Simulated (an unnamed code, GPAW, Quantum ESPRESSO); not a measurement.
# Cs3NaMg4F12 (Cs on 75 % of the Na sites, one arrangement): unfolded bands, part 3 of 8

Wanted: the spectral function A(k,E) of Cs3NaMg4F12 (Cs on 75 % of the Na sites, one arrangement) along the parent's path. Spin–orbit coupling is left out of the bands unless a step names it.

unnamed code, Quantum ESPRESSO 7.5 and GPAW 26.7.0; DFT, PBEsol, plane-wave PAW, default files, scalar-relativistic (the session's first sound run).

So far, gap on the k-mesh (eV): step 3 (unfolding onto the small cell) 6.22.

The structure was built from a prototype and need not be the compound's stable phase.

## (4) With LDA

This step: DFT, LDA, plane-wave PAW, default files, scalar-relativistic (unnamed code).

The run is repeated with LDA on the same cell, to see how much the levels hang on the functional.

The input, input.yaml:

```yaml
crystal:
  lattice:
    - [4.2146235, -4.2146235, -4.2146235]
    - [-4.2146235, 4.2146235, -4.2146235]
    - [4.2146235, 4.2146235, 4.2146235]
  atoms:
    - { symbol: Mg, position: [0.5, 0.5, 0.5] }
    - { symbol: Mg, position: [0.0, 0.0, 0.5] }
    - { symbol: Mg, position: [0.0, 0.5, 0.0] }
    - { symbol: Mg, position: [0.5, 0.0, 0.0] }
    - { symbol: Cs, position: [0.5, 0.5, 0.0] }
    - { symbol: Cs, position: [0.0, 0.0, 0.0] }
    - { symbol: Cs, position: [0.0, 0.5, 0.5] }
    - { symbol: Na, position: [0.5, 0.0, 0.5] }
    - { symbol: F, position: [0.255024996, 0.5100499919, 0.255024996] }
    - { symbol: F, position: [0.744975004, 0.0, 0.255024996] }
    - { symbol: F, position: [0.744975004, 0.4899500081, 0.744975004] }
    - { symbol: F, position: [0.255024996, 0.0, 0.744975004] }
    - { symbol: F, position: [0.5, 0.244975004, 0.255024996] }
    - { symbol: F, position: [0.0100499919, 0.755024996, 0.255024996] }
    - { symbol: F, position: [-0.0100499919, 0.244975004, 0.744975004] }
    - { symbol: F, position: [0.5, 0.755024996, 0.744975004] }
    - { symbol: F, position: [0.744975004, 0.755024996, 0.5] }
    - { symbol: F, position: [0.255024996, 0.244975004, 0.5] }
    - { symbol: F, position: [0.255024996, 0.755024996, 0.0100499919] }
    - { symbol: F, position: [0.744975004, 0.244975004, -0.0100499919] }
kpoints:
  mp_grid: { grid: [4, 4, 4] }
scf:
  occupations: { method: fermi_dirac, width: 0.02 }
  n_extra_bands: 16
hamiltonian:
  xc: lda
  pseudopotentials: { kind: paw }
output:
  forces: true
  stress: true
  eigenstates:
    kpoints:
      - [0.0, 0.0, 0.0]
      - [-0.08333333, 0.08333333, 0.08333333]
      - [-0.16666667, 0.16666667, 0.16666667]
      - [-0.25, 0.25, 0.25]
      - [-0.33333333, 0.33333333, 0.33333333]
      - [-0.41666667, 0.41666667, 0.41666667]
      # [... 32 more points ...]
      - [-0.16666667, -0.16666667, 0.16666667]
      - [-0.08333333, -0.08333333, 0.08333333]
    e_range: [-7.0, 6.0]
    unfold: { supercell_matrix: [[1, -1, -1], [-1, 1, -1], [1, 1, 1]] }
```

Launch:

```console
$ dft run input.yaml --threads 4 --pin off --max-ram 22528MiB --backend cpu --events-out ev --progress --plain --runs-dir out
```

Numbers of over 12 decimals in the logs are rounded to 6 here.

Log:

```text
[...]
Crystal: 20 atoms, lattice volume = 299.458 Å³
Basis set: ecut = 420 eV, 5895 PW (Γ)
Bands: 96, of which v1, the nominal top of the filled ones, is band 80 counted from 1 (79 counted from 0)
Symmetry: 48 space group operations
[...]
k-points: 8 of 64
[...]
SCF iter   1: F=—  HF=-35143.783674 eV  |F-HF|=—  |Δ(HF+E_count)|=         —  Δρ=1.80e-2  dr2=6.96e-1  ethr=1.77e-3  ⟨swp⟩=6.6  Hψ=3147  notcnv=0  defer=19
[...]
SCF iter   7: F=-35143.566628 eV  HF=-35143.566628 eV  |F-HF|=3.69e-8  |Δ(HF+E_count)|=   3.52e-7  Δρ=4.52e-6  dr2=5.09e-8  ethr=6.25e-11  ⟨swp⟩=11.9  Hψ=3824  notcnv=0
SCF 1 converged in 7 iterations: F = -35143.566628 eV  dr2 = 5.09e-8
[...]
SCF converged after 7 iterations
Free energy (F): -35143.566628 eV
[...]
Internal energy: -35143.566628 eV  (E = F + TS)
E sigma→0 (E₀):  -35143.566628 eV
Fermi energy:    5.433069 eV
[...]
--- Forces (eV/Å), atoms counted from 1 ---
  atom   1  Mg     0.00000000     0.00000000    -0.00000000
  atom   2  Mg     0.00000000     0.00000000    -0.00000000
  atom   3  Mg     0.00000000    -0.00000000     0.00000000
  atom   4  Mg     0.00000000     0.00000000     0.00000000
  atom   5  Cs    -0.00000000    -0.00000000     0.00000000
  atom   6  Cs    -0.00000000     0.00000000     0.00000000
  atom   7  Cs    -0.00000000     0.00000000     0.00000000
  atom   8  Na     0.00000000     0.00000000    -0.00000000
  atom   9  F      0.00000000    -0.02052462     0.02052462
  atom  10  F      0.00000000    -0.02052462    -0.02052462
  atom  11  F     -0.00000000     0.02052462    -0.02052462
  atom  12  F     -0.00000000     0.02052462     0.02052462
  atom  13  F     -0.02052462    -0.00000000    -0.02052462
  atom  14  F     -0.02052462    -0.00000000     0.02052462
  atom  15  F      0.02052462     0.00000000    -0.02052462
  atom  16  F      0.02052462     0.00000000     0.02052462
  atom  17  F      0.02052462    -0.02052462    -0.00000000
  atom  18  F     -0.02052462     0.02052462     0.00000000
  atom  19  F     -0.02052462    -0.02052462     0.00000000
  atom  20  F      0.02052462     0.02052462     0.00000000
  max |Σ_I F_I| component: 2.08e-17 eV/Å
--- Stress (GPa, compression-positive) ---
       -7.763862      -0.000000       0.000000
        0.000000      -7.763862      -0.000000
        0.000000       0.000000      -7.763862
  P = ⅓ Tr σ = -7.7639 GPa (-77.639 kbar)
--- Band table (eV; the first three rows and the last of 8) ---
  k-point 0: bands = [... 76 lower, 2.2443, 2.3632, 2.3632, 2.3632, 8.4266, 11.1549, 11.1549, 11.5308, ... 12 higher]
  k-point 1: bands = [... 76 lower, 2.2053, 2.2663, 2.2740, 2.3764, 8.9412, 11.1372, 11.3719, 11.3927, ... 12 higher]
  k-point 2: bands = [... 76 lower, 2.0688, 2.1076, 2.1955, 2.3845, 9.8368, 10.3400, 11.2059, 11.6696, ... 12 higher]
  k-point 7: bands = [... 76 lower, 2.1382, 2.2195, 2.2195, 2.2195, 10.1430, 11.3797, 11.3797, 11.3797, ... 12 higher]
```

The job ended after 22 s (4 threads of Arm Neoverse V1, shared host; peak memory 1.2 GiB; 87 s of CPU time).

Numbers from this step:

| Item | Value |
| --- | --- |
| free energy | -35143.5666 eV |
| Fermi energy | 5.433 eV |
| pressure | -7.764 GPa |
| gap on the k-mesh | 6.042 eV |

A(k,E), total over k along the path and E. Zero: valence-band maximum.

Values in eV⁻¹, 12 rows by 16 columns, each cell a mean:
```
0.6 0.4 0.3 0.2 0.1 0.5 0.3 0.6 0.4 0.3 0.3 0.2 0.2 0.3 0.2 0.0
0.1 0.5 0.2 0.0 0.0 0.2 0.2 0.1 0.5 0.1 0.1 0.1 0.1 0.1 0.1 0.0
0.7 0.1 0.0 0.0 0.0 0.0 0.5 0.7 0.0 0.0 0.0 0.0 0.0 0.0 0.0 0.0
0.0 0.0 0.0 0.0 0.0 0.0 0.0 0.0 0.0 0.0 0.0 0.0 0.0 0.0 0.0 0.0
0.0 0.0 0.0 0.0 0.0 0.0 0.0 0.0 0.0 0.0 0.0 0.0 0.0 0.0 0.0 0.0
0.0 0.0 0.0 0.0 0.0 0.0 0.0 0.0 0.0 0.0 0.0 0.0 0.0 0.0 0.0 0.0
0.0 0.0 0.0 0.0 0.0 0.0 0.0 0.0 0.0 0.0 0.0 0.0 0.0 0.0 0.0 0.0
0.1 0.1 0.1 0.1 0.1 0.1 0.1 0.1 0.1 0.1 0.1 0.1 0.1 0.1 0.1 0.1
2.7 2.1 2.0 2.2 2.2 2.3 2.6 2.8 2.5 3.3 4.1 3.7 2.6 2.9 3.6 2.3
3.1 3.7 3.7 3.6 3.5 3.8 3.3 3.1 3.7 3.5 2.9 3.2 3.5 3.3 3.3 3.7
2.3 2.5 2.6 1.9 1.8 1.9 2.2 2.2 1.8 0.4 0.2 0.4 1.7 1.6 0.3 1.4
0.4 0.6 0.9 1.3 1.5 0.8 0.4 0.4 0.7 1.0 0.8 0.9 0.9 0.9 0.9 1.4
```
Columns: k along the path (Å⁻¹) from 0 to 5.64 (not evenly spaced); rows upwards: E (eV) from -3.65 to 8.75.

Peaks of A(k,E) at the labelled points: for each region the eleven nearest the zero at most, each over 6 % of that point's highest, and the highest may be left out; weight and spread sum the levels within three half widths or 0.3 eV, so near peaks share levels. Peaks of the spectral function:

| point | weight on | E (eV) | A (1/eV) | weight near the peak | rms spread of levels (eV) |
| --- | --- | --- | --- | --- | --- |
| Γ | total | -3.53 | 1.743 | 0.433 | 0 |
| Γ | total | -1.89 | 10.39 | 2.661 | 0.023 |
| Γ | total | -0.69 | 14.62 | 3.697 | 0.03 |
| Γ | total | -0.03 | 9.385 | 2.391 | 0.026 |
| Γ | total | 6.05 | 3.479 | 0.877 | 0 |
| X | total | -3.63 | 4.685 | 1.995 | 0.09 |
| X | total | -2.13 | 7.89 | 2.973 | 0.067 |
| X | total | -1.41 | 1.984 | 1.001 | 0.117 |
| X | total | -1.17 | 3.752 | 2.37 | 0.177 |
| X | total | -0.93 | 6.5 | 3.366 | 0.188 |
| X | total | -0.63 | 8.466 | 3.954 | 0.167 |
| X | total | -0.43 | 5.63 | 3.406 | 0.14 |
| X | total | 7.77 | 1.185 | 0.297 | 0 |
| M | total | -3.53 | 3.472 | 0.856 | 0 |
| M | total | -2.95 | 4.093 | 0.994 | 0 |
| M | total | -1.99 | 3.229 | 2.113 | 0.119 |
| M | total | -1.75 | 5.673 | 2.113 | 0.119 |
| M | total | -1.17 | 5.635 | 2.98 | 0.09 |
| M | total | -1.01 | 7.91 | 2.98 | 0.09 |
| M | total | -0.71 | 3.917 | 1.768 | 0.138 |
| M | total | -0.15 | 7.75 | 2.203 | 0.047 |
| R | total | -1.13 | 8.561 | 2.889 | 0.089 |
| R | total | -0.97 | 5.12 | 2.863 | 0.084 |
| R | total | -0.17 | 15.32 | 4.668 | 0.04 |

Edge weights, by row:

| state (among the solved points) | E (eV) | k1 | k2 | k3 | weight |
| --- | --- | --- | --- | --- | --- |
| valence top | 0 | 0.75 | 0 | 0.25 | 0.492 |
| valence top | 0 | 0.25 | 0 | 0.75 | 0.492 |
| conduction bottom | 6.042 | 0 | 0 | 0 | 0.877 |
| conduction bottom | 6.042 | 0 | 0.5 | 0.5 | 0.041 |
| conduction bottom | 6.042 | 0.5 | 0 | 0.5 | 0.041 |
| conduction bottom | 6.042 | 0.5 | 0.5 | 0 | 0.041 |

Levels are drawn here with a half width of 0.08 eV, so heights of A(k,E) don't compare between steps with other widths.

Side by side:

| quantity | this run | base run | difference |
| --- | --- | --- | --- |
| gap on the k-mesh (eV) | 6.0421 | 6.2230 | -0.181 |

The two runs differ clearly in the gap on the k-mesh: 6.04 eV against 6.22 eV.

At this level the gap is 6.04 eV on the k-mesh of the self-consistent run, which can miss the band edges. At -7.8 GPa the cell is away from the equilibrium volume of this level: left free, it would shrink.

(Continued in part 4 of 8.)

[Logs are printed without paths, hosts, clocks, repeated set-up lines and the standing remarks that a program may print on its own settings, such as how far it seeks lower states.]

[Hosts, paths, dates, database ids (printed as entryN), source tags and the programs' standing remarks are cut or masked in the printed files.]

[Maps of the electrostatic potential energy from the unnamed code leave out the sawtooth potential of an applied field or a dipole correction, so their vacuum need not be flat; work functions include it.]
